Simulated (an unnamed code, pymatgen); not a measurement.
## Powder patterns of NaHI₂ with pymatgen

Aim: the powder lines of NaHI2, from the structure by a short script. A made-up structure: cell and coordinates come from a PBE relaxation of a made-up starting structure.

Library: pymatgen 2026.9.24; kinematic powder X-ray diffraction, neutral independent atoms without anomalous dispersion, Lorentz-polarisation factor of an unpolarised beam without monochromator. For the neutron runs: kinematic powder neutron diffraction, constant wavelength, bound coherent scattering lengths of natural elements, Lorentz factor 1/(sin² θ cos θ), nuclear scattering alone.

## Run 1: X-rays of λ = 0.8266 Å

sample.cif:

```cif
data_sample
_cell_length_a 7.59245
_cell_length_b 8.55008
_cell_length_c 4.50554
_cell_angle_alpha 90.0000
_cell_angle_beta 107.2972
_cell_angle_gamma 90.0000
_space_group_name_H-M_alt 'C2'
_space_group_IT_number 5
loop_
_space_group_symop_operation_xyz
  'x,y,z'
  '-x,y,-z'
  'x+1/2,y+1/2,z'
  '-x+1/2,y+1/2,-z'
loop_
_atom_site_label
_atom_site_type_symbol
_atom_site_fract_x
_atom_site_fract_y
_atom_site_fract_z
_atom_site_occupancy
  I1 I 0.76931 0.07202 0.09063 1
  Na1 Na 0.500000 0.26200 0.500000 1
  H1 H 0.500000 0.59486 0.000000 1
```

run.py:

```python
from pymatgen.analysis.diffraction.xrd import XRDCalculator
from pymatgen.core import Structure

s = Structure.from_file("sample.cif")
print(s.composition.formula, "|", len(s), "sites | density %.3f g/cm^3" % s.density)
calc = XRDCalculator(wavelength=0.8266)
pat = calc.get_pattern(s, two_theta_range=(1, 20))
print("two_theta,d_spacing,intensity,reflections")
for tt, d, i, hkls in zip(pat.x, pat.d_hkls, pat.y, pat.hkls):
    if i < 1:
        continue
    print(f"{tt:.3f},{d:.4f},{i:.2f}," + " ".join("(" + " ".join(map(str, h["hkl"])) + ")x%d" % h["multiplicity"] for h in hkls))
```

```console
$ python run.py
```

```text
Na2 H2 I4 | 8 sites | density 3.304 g/cm^3
two_theta,d_spacing,intensity,reflections
8.573,5.5293,6.96,(1 1 0)x4
11.027,4.3018,65.06,(0 0 1)x2
11.096,4.2750,100.00,(0 2 0)x2
12.345,3.8439,28.26,(1 1 -1)x4
13.095,3.6245,57.09,(2 0 0)x2
14.405,3.2966,65.18,(2 0 -1)x2
15.453,3.0741,47.69,(1 1 1)x4
15.667,3.0323,83.24,(0 2 1)x4
17.195,2.7646,83.06,(2 2 0)x4
17.929,2.6524,3.34,(1 3 0)x4
18.219,2.6106,50.33,(2 2 -1)x4
19.524,2.4376,16.77,(2 0 1)x2
```

Run time: 2.1 s on 4 threads of Arm Neoverse N1 (shared host), peak memory 0.19 GiB.

12 lines are printed; the strongest is 020 at 11.10° (d = 4.275 Å).

## Run 2: neutrons of λ = 2.52 Å

File run.py:

```python
from pymatgen.analysis.diffraction.neutron import NDCalculator
from pymatgen.core import Lattice, Structure

s = Structure.from_spacegroup(
    "C2", Lattice.from_parameters(7.59245, 8.55008, 4.50554, 90, 107.29718, 90),
    ["I", "Na", "H"],
    [[0.76931, 0.07202, 0.09063],
     [0.5, 0.262, 0.5],
     [0.5, 0.59486, 0]], tol=1e-3)
print(s.composition.formula, "|", len(s), "sites | density %.3f g/cm^3" % s.density)
calc = NDCalculator(wavelength=2.52, debye_waller_factors={"I": 1.01, "Na": 1.79, "H": 2.02})
pat = calc.get_pattern(s, two_theta_range=(0, 70))
from math import pi
print("  2theta        Q        d        I  hkl")
for tt, d, i, hkls in zip(pat.x, pat.d_hkls, pat.y, pat.hkls):
    if i >= 0.5:
        print(f"{tt:8.3f} {2 * pi / d:8.4f} {d:8.4f} {i:8.2f}  " + " ".join("(" + " ".join(map(str, h["hkl"])) + ")x%d" % h["multiplicity"] for h in hkls))
```

```console
$ python run.py
```

```text
Na2 H2 I4 | 8 sites | density 3.304 g/cm^3
  2theta        Q        d        I  hkl
  26.344   1.1364   5.5293    41.53  (1 1 0)x4
  34.064   1.4606   4.3018     1.14  (0 0 1)x2
  34.283   1.4697   4.2750     9.26  (0 2 0)x2
  38.269   1.6346   3.8439    38.92  (1 1 -1)x4
  40.685   1.7335   3.6245    33.52  (2 0 0)x2
  44.942   1.9060   3.2966    77.38  (2 0 -1)x2
  48.394   2.0439   3.0741    12.52  (1 1 1)x4
  49.105   2.0721   3.0323    33.77  (0 2 1)x4
  54.227   2.2727   2.7646   100.00  (2 2 0)x4
  57.718   2.4068   2.6105    43.77  (2 2 -1)x4
  62.249   2.5776   2.4376    30.57  (2 0 1)x2
  64.047   2.6443   2.3762    36.77  (1 3 -1)x4
  64.987   2.6789   2.3455     2.09  (3 1 -1)x4
  65.622   2.7021   2.3253    23.92  (3 1 0)x4
```

Time and hardware: 2.1 s on 4 threads of Arm Neoverse N1, with other jobs on the host, peak memory 0.19 GiB.

14 lines are printed; the strongest is 220 at 54.23° (d = 2.765 Å).

## Run 3: X-rays of λ = 0.7293 Å

run.py:

```python
from pymatgen.analysis.diffraction.xrd import XRDCalculator
from pymatgen.core import Structure

s = Structure.from_file("sample.cif")
print(s.composition.formula, "|", len(s), "sites | density %.3f g/cm^3" % s.density)
calc = XRDCalculator(wavelength=0.7293, debye_waller_factors={"I": 0.64, "Na": 0.66, "H": 1.36})
pat = calc.get_pattern(s, two_theta_range=(1, 19))
print("2theta      d       I   hkl x multiplicity")
for tt, d, i, hkls in zip(pat.x, pat.d_hkls, pat.y, pat.hkls):
    if i >= 0.1:
        print("%7.3f %7.4f %7.2f  " % (tt, d, i) + " ".join("(" + " ".join(map(str, h["hkl"])) + ")x%d" % h["multiplicity"] for h in hkls))
```

```console
$ python run.py
```

```text
Na2 H2 I4 | 8 sites | density 3.304 g/cm^3
2theta      d       I   hkl x multiplicity
  7.563  5.5293    7.00  (1 1 0)x4
  9.725  4.3018   65.07  (0 0 1)x2
  9.786  4.2750  100.00  (0 2 0)x2
 10.887  3.8439   28.18  (1 1 -1)x4
 11.548  3.6245   56.80  (2 0 0)x2
 12.702  3.2966   64.56  (2 0 -1)x2
 13.625  3.0741   47.04  (1 1 1)x4
 13.814  3.0323   82.05  (0 2 1)x4
 15.159  2.7646   81.43  (2 2 0)x4
 15.804  2.6524    3.26  (1 3 0)x4
 16.059  2.6106   49.15  (2 2 -1)x4
 17.207  2.4376   16.28  (2 0 1)x2
 17.655  2.3762   13.38  (1 3 -1)x4
 17.888  2.3455    3.29  (3 1 -1)x4
 18.045  2.3253    7.39  (3 1 0)x4
```

Run time: 2.2 s on 4 threads of Arm Neoverse N1 (shared host), peak memory 0.19 GiB.

15 lines are printed; the strongest is 020 at 9.79° (d = 4.275 Å).

## Run 4

POSCAR:

```
sample
1.0
    7.5924528200     0.0000000000     0.0000000000
    0.0000000000     8.5500842800     0.0000000000
   -1.3396234400     0.0000000000     4.3017816500
I Na H
4 2 2
Direct
0.76931000 0.07202000 0.09063000
0.23069000 0.07202000 0.90937000
0.26931000 0.57202000 0.09063000
0.73069000 0.57202000 0.90937000
0.50000000 0.26200000 0.50000000
0.00000000 0.76200000 0.50000000
0.50000000 0.59486000 0.00000000
0.00000000 0.09486000 0.00000000
```

File run.py:

```python
from pymatgen.analysis.diffraction.xrd import XRDCalculator
from pymatgen.core import Structure

s = Structure.from_file("POSCAR")
print(s.composition.formula, "|", len(s), "sites | density %.3f g/cm^3" % s.density)
calc = XRDCalculator(wavelength="CoKa", debye_waller_factors={"I": -2.0, "Na": -2.0, "H": -2.0})
pat = calc.get_pattern(s, two_theta_range=(10, 55))
print("two_theta,d_spacing,intensity,reflections")
for tt, d, i, hkls in zip(pat.x, pat.d_hkls, pat.y, pat.hkls):
    if i < 1:
        continue
    print(f"{tt:.3f},{d:.4f},{i:.2f}," + " ".join("(" + " ".join(map(str, h["hkl"])) + ")x%d" % h["multiplicity"] for h in hkls))
```

```console
$ python run.py
```

```text
Na2 H2 I4 | 8 sites | density 3.304 g/cm^3
two_theta,d_spacing,intensity,reflections
18.633,5.5293,6.95,(1 1 0)x4
24.020,4.3018,65.06,(0 0 1)x2
24.173,4.2750,100.00,(0 2 0)x2
26.932,3.8439,28.29,(1 1 -1)x4
28.596,3.6245,57.20,(2 0 0)x2
31.511,3.2966,65.41,(2 0 -1)x2
33.857,3.0741,47.93,(1 1 1)x4
34.339,3.0323,83.68,(0 2 1)x4
37.783,2.7646,83.74,(2 2 0)x4
39.447,2.6524,3.38,(1 3 0)x4
40.106,2.6106,50.86,(2 2 -1)x4
43.088,2.4376,17.02,(2 0 1)x2
44.260,2.3762,14.04,(1 3 -1)x4
44.871,2.3455,3.46,(3 1 -1)x4
45.282,2.3253,7.78,(3 1 0)x4
48.524,2.1784,32.56,(1 1 -2)x4
49.076,2.1554,12.41,(1 3 1)x4
49.166,2.1517,5.47,(2 0 -2)x2
49.186,2.1509,5.43,(0 0 2)x2
49.514,2.1375,20.28,(0 4 0)x2
50.013,2.1176,14.58,(2 2 1)x4
```

Time and hardware: 2.5 s on 4 threads of Arm Neoverse N1 (shared host), peak memory 0.19 GiB.

What went wrong?

The fault: negative Debye-Waller factor. A negative B lifts high-angle lines and has no physical meaning; in a refinement it flags absorption or a wrong atom type. This output isn't the pattern of the compound under the conditions meant.

**Reading.** The cell of run 1 is monoclinic, C2. All indices obey h+k=2n, so the lattice is C-centred (C). The space group sets no further condition on zones or rows. Absences alone leave C2, Cm and C2/m; intensities must choose among them.

[Logs are printed without paths, hosts, clocks, repeated set-up lines and the standing remarks that a program may print on its own settings, such as how far it seeks lower states.]

[A formula made up here can match a known compound.]
